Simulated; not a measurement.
System: Ti(0001).

The structure is that after relaxation.

The cell holds 4 atoms: 4 Ti. Its edges and angles: a = 2.950 Å, b = 2.950 Å, c = 25.027 Å, α = 90.0°, β = 90.0°, γ = 60.0°. Vacuum lies along c.

```
Ti
1.0
     2.95000    0.00000    0.00000
     1.47500    2.55477    0.00000
     0.00000    0.00000   25.02690
Ti
4
Cartesian
  2.9500 1.7032 9.0000
  0.0000 0.0000 11.3423
  2.9500 1.7032 13.7526
  0.0000 0.0000 15.9213
```

Computed with an electronic-structure code: plane-wave DFT, PBE, built-in PAW. Settings: cutoff 420 eV, 12×12×1 k-mesh, smearing width 0.1 eV, metal Ti, face 0001, adsorbate Se, site fcc, 4 layers, coverage 0. Values taken over the cell's volume include its vacuum.

Running mean over 2.342 Å of the planar mean; the ramp of the sawtooth is left out.

Question: What does the calculation give for the electron's electrostatic potential energy less the Fermi level against z?

In the vacuum the potential turns flat, and its height over the Fermi level, 4.42 eV, is the work function of the face beside that plateau.

The electron's electrostatic potential energy less the Fermi level by z:

z (Å), electron's electrostatic potential energy less the Fermi level (eV) and a bar from the least value:
```
      3.5       4.42 ##############################
      4.0       4.42 ##############################
      4.5       4.42 ##############################
      5.0       4.40 ##############################
      5.5       4.36 ##############################
      6.0       4.24 ##############################
      6.5       3.89 #############################
      7.0       2.89 ##########################
      7.5       0.39 ####################
      8.0      -3.13 ###########
      8.5      -5.88 ####
      9.0      -6.74 ##
      9.5      -6.71 ##
     10.0      -6.59 ###
     10.5      -6.56 ###
     11.0      -6.58 ###
     11.5      -6.56 ###
     12.0      -6.38 ###
     12.5      -6.24 ####
     13.0      -6.32 ###
     13.5      -6.57 ###
     14.0      -6.94 ##
     14.5      -7.53 
     15.0      -7.68 
     15.5      -7.32 #
     16.0      -6.81 ##
     16.5      -5.57 #####
     17.0      -2.61 #############
     17.5       0.85 #####################
     18.0       3.07 ###########################
     18.5       3.92 #############################
     19.0       4.22 #############################
     19.5       4.32 ##############################
     20.0       4.36 ##############################
     20.5       4.37 ##############################
     21.0       4.37 ##############################
     21.5       4.37 ##############################
```

Measured cost of this study's runs, whether or not they are used above (PBE, cutoff 420 eV), all on 4 threads of AMD EPYC 7571, shared host:

| run | formula | atoms | k-mesh | wall time |
| --- | --- | --- | --- | --- |
| relaxation of atoms | Ti | 4 | 12×12×1 | 30 s |
| relaxation of atoms and DOS | Ti16Se | 17 | 6×6×1 | 5 min |
| relaxation of atoms | Ti4Se | 5 | 12×12×1 | 35 s |

[Logs are printed without paths, hosts, clocks, repeated set-up lines and the standing remarks that a program may print on its own settings, such as how far it seeks lower states.]

[Hosts, paths, dates, database ids (printed as entryN), source tags and the programs' standing remarks are cut or masked in the printed files.]

[Maps of the electrostatic potential energy from the program leave out the sawtooth potential of an applied field or a dipole correction, so their vacuum need not be flat; planar profiles and work functions include it.]
